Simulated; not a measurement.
# GaP/AlP: short-period superlattices, part 4 of 6

How do the layer thicknesses change the gap of GaP/AlP? The crystals are GaP zinc blende(001) and AlP zinc blende(001), on a common net of side 3.896 Å (+0.0 % and +0.0 % against typed lattice constants near PBE's). Layer spacings come from each crystal relaxed along the normal on that net, and the joins take bond lengths estimated from both crystals. The stacks are then relaxed. The first steps treat the bulk crystals alone.

PBE DFT, plane waves, PAW files (the session's first sound run).

So far, gap on path (eV): step 3 (the bulk crystal and its band edges, crystal GaP zinc blende(001)) 1.57; step 5 (the bulk crystal and its band edges, crystal AlP zinc blende(001)) 1.63; step 7 (band edges of the superlattice, atomic layers of each crystal 2×2, k-mesh 6×6×4) 1.63; step 10 (band edges of the superlattice, atomic layers of each crystal 4×4, k-mesh 6×6×2) 1.62; step 13 (band edges of the superlattice, atomic layers of each crystal 6×6, k-mesh 6×6×2) 1.54.

## Step 14: Minibands and complex bands along the stacking, atomic layers of each crystal 6×6, k-mesh 6×6×2

This step: PBE DFT, plane waves, PAW files; complex bands by layer matching along the plane's normal.

The whole cell is now the period, so open channels are minibands and Im kz is the decay through the stack.

Input file input.yaml:

```yaml
crystal:
  lattice:
    - [3.8961583643, 0.0, 0.0]
    - [0.0, 3.8961583643, 0.0]
    - [0.0, 0.0, 16.5070567234]
  atoms:
    - { symbol: Ga, position: [0.0, 0.0, -0.0002968989] }
    - { symbol: P, position: [0.5, 0.0, 0.0830216184] }
    - { symbol: Ga, position: [0.5, 0.5, 0.1663130683] }
    - { symbol: P, position: [0.0, 0.5, 0.2495994412] }
    - { symbol: Ga, position: [0.0, 0.0, 0.3329545086] }
    - { symbol: P, position: [0.5, 0.0, 0.4166406108] }
    - { symbol: Al, position: [0.5, 0.5, 0.4996481218] }
    - { symbol: P, position: [0.0, 0.5, 0.5829799003] }
    - { symbol: Al, position: [0.0, 0.0, 0.6663457585] }
    - { symbol: P, position: [0.5, 0.0, 0.7497213915] }
    - { symbol: Al, position: [0.5, 0.5, 0.8330460061] }
    - { symbol: P, position: [0.0, 0.5, 0.9160332257] }
kpoints:
  mp_grid: { grid: [6, 6, 2] }
scf:
  occupations: { method: fixed }
  max_iter: 120
hamiltonian:
  xc: pbe
output:
  eigenvalues: true
  transmission:
    leads: [[0, 0]]
    kpoints: [[0.0, 0.0], [0.5, 0.0]]
    e_range: [-1.5, 3.04]
    de: 0.06
```

The run is started by

```bash
> dft run input.yaml --threads 8 --pin off --max-ram 20480MiB --backend cpu --events-out ev --progress --plain --runs-dir out
```

Numbers of over 12 decimals in the logs are rounded to 6 here.

The program printed:

```text
[...]
Crystal: 12 atoms, lattice volume = 250.578 Å³
Basis set: ecut = 420 eV, 4927 PW (Γ)
Bands: 51, of which v1, the nominal top of the filled ones, is band 39 counted from 1 (38 counted from 0)
Symmetry: 4 space group operations
[...]
k-points: 32 of 72
[...]
k-point 31: bands = [... 35 lower, 3.2164, 3.2266, 3.2570, 3.2573, 7.7417, 7.7422, 8.0942, 8.0944, ... 8 higher]
--- Transmission ---
  basis      : 137 plane waves across, 24 finite elements along
  points     : 2, as listed
[...]
crystal 0  : Al3P6Ga3, at the sites [0, 0], period 16.5071 Å: whole cells are its period
[...]
channels       : 0.000000e0 a spin
[...]
slowest decay  : 0.1410 /Å at (0.0000, 0.0000)
[key lines of the parts left out:]
SCF converged after 7 iterations
Free energy (F): -17501.975528 eV
Fermi energy:    5.777523 eV
```

Elapsed: 25 s, on 8 threads of Arm Neoverse N1, shared host; peak memory 1.2 GiB; 3 min of CPU time.

Lower lead, k parallel (0, 0); values up to 1.092 1/Å, a degenerate pair printed once or twice; energies at which all values exceed this have no row. Im kz of the slowest decaying states against energy, zero at the highest filled level on the SCF mesh:

| energy (eV) | decay 1 (Å⁻¹) | decay 2 (Å⁻¹) | decay 3 (Å⁻¹) | decay 4 (Å⁻¹) |
| --- | --- | --- | --- | --- |
| -1.5000 | 0.00676 | 0.00685 | 0.866 | 0.881 |
| -1.2600 | 0.841 | - | - | - |
| -1.0200 | 0.807 | - | - | - |
| -0.7800 | 0.0335 | 0.772 | - | - |
| -0.4800 | 0.726 | - | - | - |
| -0.2400 | 0.0521 | 0.0523 | 0.687 | - |
| 0.0000 | 0.00297 | 0.00819 | 0.0294 | 0.646 |
| 0.2400 | 0.0951 | 0.170 | 0.170 | 0.602 |
| 0.4800 | 0.123 | 0.226 | 0.226 | 0.554 |
| 0.7200 | 0.138 | 0.262 | 0.262 | 0.501 |
| 1.0200 | 0.147 | 0.291 | 0.291 | 0.424 |
| 1.2600 | 0.148 | 0.307 | 0.307 | 0.346 |
| 1.5000 | 0.166 | 0.187 | 0.231 | 0.316 |
| 1.7400 | 0.0876 | 0.181 | 0.189 | 0.321 |
| 1.9800 | 0.0410 | 0.135 | 0.321 | 0.321 |
| 2.2200 | 0.0734 | 0.318 | 0.318 | - |
| 2.5200 | 0.0183 | 0.0230 | 0.308 | 0.308 |
| 2.7600 | 0.0399 | 0.295 | 0.295 | - |
| 3.0000 | 0.0590 | 0.278 | 0.278 | - |

At the listed wavevectors the last open channel is at -0.06 eV and the next at +1.56 eV on the grid. At +0.78 eV, the grid energy nearest the filling level (the middle of the gap on the SCF mesh), the slowest state at the listed wavevectors decays with κ = 0.141 Å⁻¹, its amplitude falling by e over 7.1 Å.

## Step 15: Relaxation, stack GaP 8 / AlP 8, atomic layers of each crystal 8×8

This step: PBE DFT, plane waves, PAW files.

System of this step: GaP (8) / AlP (8). The cell holds 16 atoms: 4 Ga, 8 P and 4 Al. Cell: a = 3.896 Å, b = 3.896 Å, c = 22.009 Å, α = 90.0°, β = 90.0°, γ = 90.0°. Regions: 0: GaP, 8 atoms (4 Ga and 4 P); 1: AlP, 8 atoms (4 Al and 4 P). The structure's axis is c.

The stack is relaxed at a fixed cell, since the spacings at the joins were only estimated. The total length stays as laid.

Input file input.yaml:

```yaml
crystal:
  lattice:
    - [3.8961583643, 0.0, 0.0]
    - [0.0, 3.8961583643, 0.0]
    - [0.0, 0.0, 22.0094210796]
  atoms:
    - { symbol: Ga, position: [0.0, 0.0, 0.0] }
    - { symbol: P, position: [0.5, 0.0, 0.0624789042] }
    - { symbol: Ga, position: [0.5, 0.5, 0.1249578084] }
    - { symbol: P, position: [0.0, 0.5, 0.1874367126] }
    - { symbol: Ga, position: [0.0, 0.0, 0.2499156168] }
    - { symbol: P, position: [0.5, 0.0, 0.312394521] }
    - { symbol: Ga, position: [0.5, 0.5, 0.3748734252] }
    - { symbol: P, position: [0.0, 0.5, 0.4373523294] }
    - { symbol: Al, position: [0.0, 0.0, 0.4994577582] }
    - { symbol: P, position: [0.5, 0.0, 0.5619790604] }
    - { symbol: Al, position: [0.5, 0.5, 0.6245003627] }
    - { symbol: P, position: [0.0, 0.5, 0.6870216649] }
    - { symbol: Al, position: [0.0, 0.0, 0.7495429671] }
    - { symbol: P, position: [0.5, 0.0, 0.8120642693] }
    - { symbol: Al, position: [0.5, 0.5, 0.8745855715] }
    - { symbol: P, position: [0.0, 0.5, 0.9371068737] }
kpoints:
  mp_grid: { grid: [6, 6, 2] }
scf:
  occupations: { method: fixed }
  max_iter: 120
hamiltonian:
  xc: pbe
output:
  eigenvalues: false
  forces: true
relax:
  f_tol: 0.02
  max_steps: 40
```

The program printed:

```text
[...]
Crystal: 16 atoms, lattice volume = 334.104 Å³
Basis set: ecut = 420 eV, 6593 PW (Γ), exchange–correlation on 54×54×300 points (8 copies of the dense FFT grid, shifted against one another)
Bands: 68, of which v1, the nominal top of the filled ones, is band 52 counted from 1 (51 counted from 0)
Symmetry: 4 space group operations
[...]
k-points: 32 of 72
[...]
- { symbol: Ga, position: [0.5, 0.5, 0.374679] }
    - { symbol: P, position: [0.0, 0.5, 0.437440] }
    - { symbol: Al, position: [0.0, 0.0, 0.499690] }
    - { symbol: P, position: [0.5, 0.0, 0.562186] }
    - { symbol: Al, position: [0.5, 0.5, 0.624703] }
    - { symbol: P, position: [0.0, 0.5, 0.687231] }
    - { symbol: Al, position: [0.0, 0.0, 0.749760] }
    - { symbol: P, position: [0.5, 0.0, 0.812288] }
    - { symbol: Al, position: [0.5, 0.5, 0.874784] }
    - { symbol: P, position: [0.0, 0.5, 0.937024] }
[...]
[key lines of the parts left out:]
SCF converged after 6 iterations
Free energy (F): -23335.971890 eV
Fermi energy:    5.803312 eV
```

Run time: 24 s. Hardware: 8 threads; peak memory 1.4 GiB.

Step by step:

| step | energy less that of the first step (eV) | largest force component (eV/Å) |
| --- | --- | --- |
| 1 | 0.0000 | 0.0435 |
| 2 | -0.0004 | 0.0034 |

The run keeps the 4 symmetry operations that it works with, so distortions that break them were not tested.

The largest force component on a free atom ends at 0.0034 eV/Å.

## Step 16: Band edges of the superlattice, atomic layers of each crystal 8×8, k-mesh 6×6×2

Another period, with its own band edges.

Input file input.yaml:

```yaml
crystal:
  lattice:
    - [3.8961583643, 0.0, 0.0]
    - [0.0, 3.8961583643, 0.0]
    - [0.0, 0.0, 22.0094210796]
  atoms:
    - { symbol: Ga, position: [0.0, 0.0, -0.0002210126] }
    - { symbol: P, position: [0.5, 0.0, 0.0622677975] }
    - { symbol: Ga, position: [0.5, 0.5, 0.1247410602] }
    - { symbol: P, position: [0.0, 0.5, 0.1872236504] }
    - { symbol: Ga, position: [0.0, 0.0, 0.2497032329] }
    - { symbol: P, position: [0.5, 0.0, 0.3121677175] }
    - { symbol: Ga, position: [0.5, 0.5, 0.3746785779] }
    - { symbol: P, position: [0.0, 0.5, 0.4374401848] }
    - { symbol: Al, position: [0.0, 0.0, 0.4996903233] }
    - { symbol: P, position: [0.5, 0.0, 0.5621860883] }
    - { symbol: Al, position: [0.5, 0.5, 0.6247026764] }
    - { symbol: P, position: [0.0, 0.5, 0.6872308513] }
    - { symbol: Al, position: [0.0, 0.0, 0.7497604726] }
    - { symbol: P, position: [0.5, 0.0, 0.8122881069] }
    - { symbol: Al, position: [0.5, 0.5, 0.874784039] }
    - { symbol: P, position: [0.0, 0.5, 0.9370240792] }
kpoints:
  mp_grid: { grid: [6, 6, 2] }
  band_path: { path: [VBM, CBM], npoints: 24 }
scf:
  occupations: { method: fixed }
  max_iter: 120
hamiltonian:
  xc: pbe
output:
  eigenvalues: true
  write_potential: true
  write_density: true
  volumetric_format: npy
```

The program printed:

```text
Warning: at least one further symmetry operation maps every atom of the structure, as the run holds it, onto an atom to within 2.30e-5 (fractional), and is not used: no operation is sought that the atoms, as the run holds them, miss by more than 2.00e-5, twice crystal.symmetry.tolerance (1.0e-5). The run uses 4 unitary operations. The run imposes no operation that its atoms and lattice do not hold. Figures that only  [...]
[...]
--- Band table (eV; the first three rows and the last of 32) ---
  k-point 0: bands = [... 48 lower, 5.2240, 5.7684, 5.8030, 5.8033, 7.2784, 7.5849, 7.6985, 7.9198, ... 12 higher]
  k-point 1: bands = [... 48 lower, 5.4614, 5.4792, 5.7435, 5.7439, 7.2759, 7.6146, 7.7578, 7.8572, ... 12 higher]
  k-point 2: bands = [... 48 lower, 5.2380, 5.3908, 5.4413, 5.7215, 7.7512, 8.0996, 8.1525, 8.4186, ... 12 higher]
  k-point 31: bands = [... 48 lower, 3.3081, 3.3088, 3.3286, 3.3448, 7.4925, 7.5566, 7.8575, 7.8879, ... 12 higher]
[key lines of the parts left out:]
SCF converged after 8 iterations
Free energy (F): -23335.971934 eV
Fermi energy:    5.803325 eV
```

The job ended after 2.5 min (8 threads; peak memory 1.8 GiB; 20 min of CPU time).

Electronic bands along the path, in eV, zero at the Fermi level (highest filled level under fixed occupations); v1 is the highest filled band, c1 the lowest empty one:

| point | v4 | v3 | v2 | v1 | c1 | c2 | c3 | c4 |
| --- | --- | --- | --- | --- | --- | --- | --- | --- |
| VBM | -0.58 | -0.03 | 0.00 | 0.00 | 1.48 | 1.78 | 1.90 | 2.12 |
| halfway | -0.43 | -0.15 | -0.03 | -0.03 | 1.47 | 1.80 | 1.91 | 2.13 |
| CBM | -0.34 | -0.32 | -0.06 | -0.06 | 1.47 | 1.81 | 1.95 | 2.05 |

The searched edges give 1.47 eV, as on the mesh.

Between step 7 and this run (16 atoms and atomic layers of each crystal 8×8) the value for the gap on path moves from 1.63 eV to 1.47 eV.

## Step 17: Minibands and complex bands along the stacking, atomic layers of each crystal 8×8, k-mesh 6×6×2

This step: PBE DFT, plane waves, PAW files; complex bands by layer matching along the plane's normal.

The whole cell is now the period, so open channels are minibands and Im kz is the decay through the stack.

Edit input.yaml of step 16 so:

```diff
@@ -24,3 +24,2 @@
   mp_grid: { grid: [6, 6, 2] }
-  band_path: { path: [VBM, CBM], npoints: 24 }
 scf:
@@ -32,4 +31,6 @@
   eigenvalues: true
-  write_potential: true
-  write_density: true
-  volumetric_format: npy
+  transmission:
+    leads: [[0, 0]]
+    kpoints: [[0.0, 0.0], [0.5, 0.0]]
+    e_range: [-1.5, 2.97]
+    de: 0.06
```

The program printed:

```text
[...]
Crystal: 16 atoms, lattice volume = 334.104 Å³
Basis set: ecut = 420 eV, 6593 PW (Γ)
Bands: 68, of which v1, the nominal top of the filled ones, is band 52 counted from 1 (51 counted from 0)
Symmetry: 4 space group operations
[...]
k-points: 32 of 72
[...]
k-point 31: bands = [... 48 lower, 3.3081, 3.3088, 3.3286, 3.3448, 7.4925, 7.5566, 7.8575, 7.8879, ... 12 higher]
--- Transmission ---
  basis      : 137 plane waves across, 32 finite elements along
  points     : 2, as listed
[...]
crystal 0  : Al4P8Ga4, at the sites [0, 0], period 22.0094 Å: whole cells are its period
[...]
channels       : 0.000000e0 a spin
[...]
slowest decay  : 0.1385 /Å at (0.0000, 0.0000)
[key lines of the parts left out:]
SCF converged after 8 iterations
Free energy (F): -23335.971934 eV
Fermi energy:    5.803325 eV
```

Wall time 40 s (8 threads); peak memory 1.5 GiB.

Lower lead, k parallel (0, 0); values up to 0.8188 1/Å, a degenerate pair printed once or twice; energies at which all values exceed this have no row. Table of Im kz of the slowest decaying states by energy, zero at the highest filled level on the SCF mesh:

| energy (eV) | decay 1 (Å⁻¹) | decay 2 (Å⁻¹) | decay 3 (Å⁻¹) | decay 4 (Å⁻¹) |
| --- | --- | --- | --- | --- |
| -1.200 | - | - | - | - |
| -1.020 | 0.804 | - | - | - |
| -0.780 | 0.769 | - | - | - |
| -0.600 | 0.0112 | 0.0113 | 0.0298 | 0.741 |
| -0.420 | 0.0314 | 0.713 | - | - |
| -0.180 | 0.0670 | 0.0671 | 0.673 | - |
| 0.000 | 0.00352 | 0.00834 | 0.0376 | 0.642 |
| 0.180 | 0.0881 | 0.156 | 0.156 | 0.609 |
| 0.420 | 0.119 | 0.219 | 0.219 | 0.561 |
| 0.600 | 0.133 | 0.249 | 0.249 | 0.504 |
| 0.780 | 0.141 | 0.272 | 0.272 | 0.450 |
| 1.020 | 0.145 | 0.293 | 0.293 | 0.373 |
| 1.200 | 0.142 | 0.304 | 0.305 | 0.305 |
| 1.380 | 0.130 | 0.209 | 0.313 | 0.313 |
| 1.620 | 0.127 | 0.274 | 0.319 | 0.320 |
| 1.800 | 0.0974 | 0.157 | 0.321 | 0.321 |
| 1.980 | 0.0269 | 0.0946 | 0.321 | 0.321 |
| 2.220 | 0.0202 | 0.317 | 0.317 | - |
| 2.400 | 0.00552 | 0.0281 | 0.311 | 0.311 |
| 2.580 | 0.0615 | 0.304 | 0.304 | - |
| 2.820 | 0.0250 | 0.0612 | 0.290 | 0.290 |

At the listed wavevectors the last open channel is at -0.06 eV and the next at +1.80 eV on the grid, wider than the gap, since narrow bands can fall between grid energies. At +0.72 eV, the grid energy nearest the filling level (the middle of the gap on the SCF mesh), the slowest state at the listed wavevectors decays with κ = 0.139 Å⁻¹, its amplitude falling by e over 7.2 Å.

## Step 18: Relaxation, stack GaP 10 / AlP 10, atomic layers of each crystal 10×10

This step: PBE DFT, plane waves, PAW files.

System of this step: GaP (10) / AlP (10). The cell holds 20 atoms: 5 Ga, 10 P and 5 Al. Cell: a = 3.896 Å, b = 3.896 Å, c = 27.512 Å, α = 90.0°, β = 90.0°, γ = 90.0°. Regions: 0: GaP, 10 atoms (5 Ga and 5 P); 1: AlP, 10 atoms (5 Al and 5 P). The structure's axis is c.

The stack is relaxed at a fixed cell, since the spacings at the joins were only estimated. The total length stays as laid.

Input file input.yaml:

```yaml
crystal:
  lattice:
    - [3.8961583643, 0.0, 0.0]
    - [0.0, 3.8961583643, 0.0]
    - [0.0, 0.0, 27.5117854357]
  atoms:
    - { symbol: Ga, position: [0.0, 0.0, 0.0] }
    - { symbol: P, position: [0.5, 0.0, 0.0499831069] }
    - { symbol: Ga, position: [0.5, 0.5, 0.0999662137] }
    - { symbol: P, position: [0.0, 0.5, 0.1499493206] }
    - { symbol: Ga, position: [0.0, 0.0, 0.1999324274] }
    - { symbol: P, position: [0.5, 0.0, 0.2499155343] }
    - { symbol: Ga, position: [0.5, 0.5, 0.2998986411] }
    - { symbol: P, position: [0.0, 0.5, 0.349881748] }
    - { symbol: Ga, position: [0.0, 0.0, 0.3998648548] }
    - { symbol: P, position: [0.5, 0.0, 0.4498479617] }
    - { symbol: Al, position: [0.5, 0.5, 0.4995322883] }
    - { symbol: P, position: [0.0, 0.5, 0.5495493136] }
    - { symbol: Al, position: [0.0, 0.0, 0.5995663388] }
    - { symbol: P, position: [0.5, 0.0, 0.6495833641] }
    - { symbol: Al, position: [0.5, 0.5, 0.6996003893] }
    - { symbol: P, position: [0.0, 0.5, 0.7496174146] }
    - { symbol: Al, position: [0.0, 0.0, 0.7996344398] }
    - { symbol: P, position: [0.5, 0.0, 0.8496514651] }
    - { symbol: Al, position: [0.5, 0.5, 0.8996684904] }
    - { symbol: P, position: [0.0, 0.5, 0.9496855156] }
kpoints:
  mp_grid: { grid: [6, 6, 2] }
scf:
  occupations: { method: fixed }
  max_iter: 120
hamiltonian:
  xc: pbe
output:
  eigenvalues: false
  forces: true
relax:
  f_tol: 0.02
  max_steps: 40
```

The program printed:

```text
[...]
Crystal: 20 atoms, lattice volume = 417.630 Å³
Basis set: ecut = 420 eV, 8235 PW (Γ), exchange–correlation on 54×54×384 points (8 copies of the dense FFT grid, shifted against one another)
Bands: 85, of which v1, the nominal top of the filled ones, is band 65 counted from 1 (64 counted from 0)
Symmetry: 4 space group operations
[...]
k-points: 32 of 72
[...]
- { symbol: Al, position: [0.5, 0.5, 0.499714] }
    - { symbol: P, position: [0.0, 0.5, 0.549709] }
    - { symbol: Al, position: [0.0, 0.0, 0.599720] }
    - { symbol: P, position: [0.5, 0.0, 0.649741] }
    - { symbol: Al, position: [0.5, 0.5, 0.699759] }
    - { symbol: P, position: [0.0, 0.5, 0.749780] }
    - { symbol: Al, position: [0.0, 0.0, 0.799806] }
    - { symbol: P, position: [0.5, 0.0, 0.849830] }
    - { symbol: Al, position: [0.5, 0.5, 0.899829] }
    - { symbol: P, position: [0.0, 0.5, 0.949622] }
[...]
[key lines of the parts left out:]
SCF converged after 6 iterations
Free energy (F): -29169.968076 eV
Fermi energy:    5.830275 eV
```

It took 39 s on 8 threads; peak memory 1.9 GiB.

The largest force component on a free atom ends at 0.0035 eV/Å.

## Step 19: Band edges of the superlattice, atomic layers of each crystal 10×10, k-mesh 6×6×2

Another period, with its own band edges.

Input file input.yaml:

```yaml
crystal:
  lattice:
    - [3.8961583643, 0.0, 0.0]
    - [0.0, 3.8961583643, 0.0]
    - [0.0, 0.0, 27.5117854357]
  atoms:
    - { symbol: Ga, position: [0.0, 0.0, -0.0001733779] }
    - { symbol: P, position: [0.5, 0.0, 0.049818006] }
    - { symbol: Ga, position: [0.5, 0.5, 0.0997974107] }
    - { symbol: P, position: [0.0, 0.5, 0.1497838676] }
    - { symbol: Ga, position: [0.0, 0.0, 0.1997708933] }
    - { symbol: P, position: [0.5, 0.0, 0.2497562946] }
    - { symbol: Ga, position: [0.5, 0.5, 0.2997362901] }
    - { symbol: P, position: [0.0, 0.5, 0.3497047137] }
    - { symbol: Ga, position: [0.0, 0.0, 0.3997099895] }
    - { symbol: P, position: [0.5, 0.0, 0.4499163597] }
    - { symbol: Al, position: [0.5, 0.5, 0.4997138826] }
    - { symbol: P, position: [0.0, 0.5, 0.5497086711] }
    - { symbol: Al, position: [0.0, 0.0, 0.5997198578] }
    - { symbol: P, position: [0.5, 0.0, 0.6497406129] }
    - { symbol: Al, position: [0.5, 0.5, 0.6997593118] }
    - { symbol: P, position: [0.0, 0.5, 0.749780022] }
    - { symbol: Al, position: [0.0, 0.0, 0.7998058803] }
    - { symbol: P, position: [0.5, 0.0, 0.8498297624] }
    - { symbol: Al, position: [0.5, 0.5, 0.899828651] }
    - { symbol: P, position: [0.0, 0.5, 0.9496217288] }
kpoints:
  mp_grid: { grid: [6, 6, 2] }
  band_path: { path: [VBM, CBM], npoints: 24 }
scf:
  occupations: { method: fixed }
  max_iter: 120
hamiltonian:
  xc: pbe
output:
  eigenvalues: true
  write_potential: true
  write_density: true
  volumetric_format: npy
```

The program printed:

```text
Warning: the atoms were moved onto the symmetric positions of the space group found under crystal.symmetry.tolerance 1.0e-5 (fractional; no operation is sought that the atoms, as they stand in a round, miss by more than twice it, and no atom is moved by as much as it), and the run uses the moved positions. Before a round's move an operation carried an atom to 3.92e-4 Å from where it should land, the largest such dist [...]
[...]
--- Band table (eV; the first three rows and the last of 20) ---
  k-point 0: bands = [... 61 lower, 5.4017, 5.7817, 5.8302, 5.8302, 7.2473, 7.4950, 7.6830, 7.8118, ... 16 higher]
  k-point 1: bands = [... 61 lower, 5.5280, 5.6173, 5.8069, 5.8069, 7.2402, 7.5329, 7.6888, 7.7366, ... 16 higher]
  k-point 2: bands = [... 61 lower, 5.3901, 5.4716, 5.5125, 5.7468, 7.7321, 7.9839, 8.0667, 8.3680, ... 16 higher]
  k-point 19: bands = [... 61 lower, 3.3513, 3.3659, 3.3777, 3.3777, 7.4138, 7.4138, 7.7595, 7.7595, ... 16 higher]
[key lines of the parts left out:]
SCF converged after 8 iterations
Free energy (F): -29169.968148 eV
Fermi energy:    5.830181 eV
```

Elapsed: 3 min, on 8 threads; peak memory 2.3 GiB.

The searched edges give 1.41 eV, as on the mesh.

Between step 7 and this run (20 atoms and atomic layers of each crystal 10×10) the value for the gap on path moves from 1.63 eV to 1.41 eV.

(Continued in part 5 of 6.)

[Logs are printed without paths, hosts, clocks, repeated set-up lines and the standing remarks that a program may print on its own settings, such as how far it seeks lower states.]

[Hosts, paths, dates, database ids (printed as entryN), source tags and the programs' standing remarks are cut or masked in the printed files.]
